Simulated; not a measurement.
# Calculated records

Some values are withheld and marked by numbers in brackets.

```cif
data_ta
_symmetry_space_group_name_H-M 'P 1'
_symmetry_Int_Tables_number 1
_cell_length_a 16.7600
_cell_length_b 16.7600
_cell_length_c 3.1506
_cell_angle_alpha 90.000
_cell_angle_beta 90.000
_cell_angle_gamma 90.000
_cell_volume 884.98
loop_
_atom_site_label
_atom_site_type_symbol
_atom_site_fract_x
_atom_site_fract_y
_atom_site_fract_z
_atom_site_occupancy
Ta1 Ta 0.21332 0.50000 0.00000 1
Ta2 Ta 0.40259 0.30086 0.00000 1
Ta3 Ta 0.40065 0.50000 0.00000 1
Ta4 Ta 0.40259 0.69914 0.00000 1
Ta5 Ta 0.59741 0.30086 0.00000 1
Ta6 Ta 0.59935 0.50000 0.00000 1
Ta7 Ta 0.59741 0.69914 0.00000 1
Ta8 Ta 0.78668 0.50000 0.00000 1
Ta9 Ta 0.30086 0.40259 0.50000 1
Ta10 Ta 0.30086 0.59741 0.50000 1
Ta11 Ta 0.50000 0.21332 0.50000 1
Ta12 Ta 0.50000 0.40065 0.50000 1
Ta13 Ta 0.50000 0.59935 0.50000 1
Ta14 Ta 0.50000 0.78668 0.50000 1
Ta15 Ta 0.69914 0.40259 0.50000 1
Ta16 Ta 0.69914 0.59741 0.50000 1
_calc_subject 'Ta wire along [100], 16 atoms a period: bands along the axis'
_calc_method 'DFT PBE, plane waves, PAW; relaxation of a wire's period; PAW set soft_1 (and 1 further level or step)'
_calc_program 'unnamed code'
_calc_settings_of_one_run 'cutoff 420 eV, 1×1×25 k-mesh, Fermi-Dirac occupations, smearing width 0.05 eV, PAW set soft 1'
_calc_cost '2 runs, 4.6 min in all on 4 threads of Intel Xeon Platinum 8375C at 2.90GHz (Ice Lake), shared host (the runs of this entry)'
_calc_notes 'Values taken over the cell’s volume include its vacuum. Spin-orbit coupling is left out. Spin-orbit coupling is left out, which matters for the bands of heavy atoms.'
_calc_cell_length_pbe '3.151 Å'
_calc_ballistic_conductance_by_band_crossings_a_lower_bound_pbe '[1]'
```

**Question.** What are the withheld values?

[1] ballistic conductance by band crossings, a lower bound, PBE (Ta wire along [100], 16 atoms a period): 18 G₀. Under PBE the cell's length is 3.15 Å, and the bands cross the Fermi level 18 times between Γ and Z, which gives a perfect wire at least 18 G₀ (opposite crossings within one step of the path cancel in such a count).

[Logs are printed without paths, hosts, clocks, repeated set-up lines and the standing remarks that a program may print on its own settings, such as how far it seeks lower states.]

[Hosts, paths, dates, database ids (printed as entryN), source tags and the programs' standing remarks are cut or masked in the printed files.]
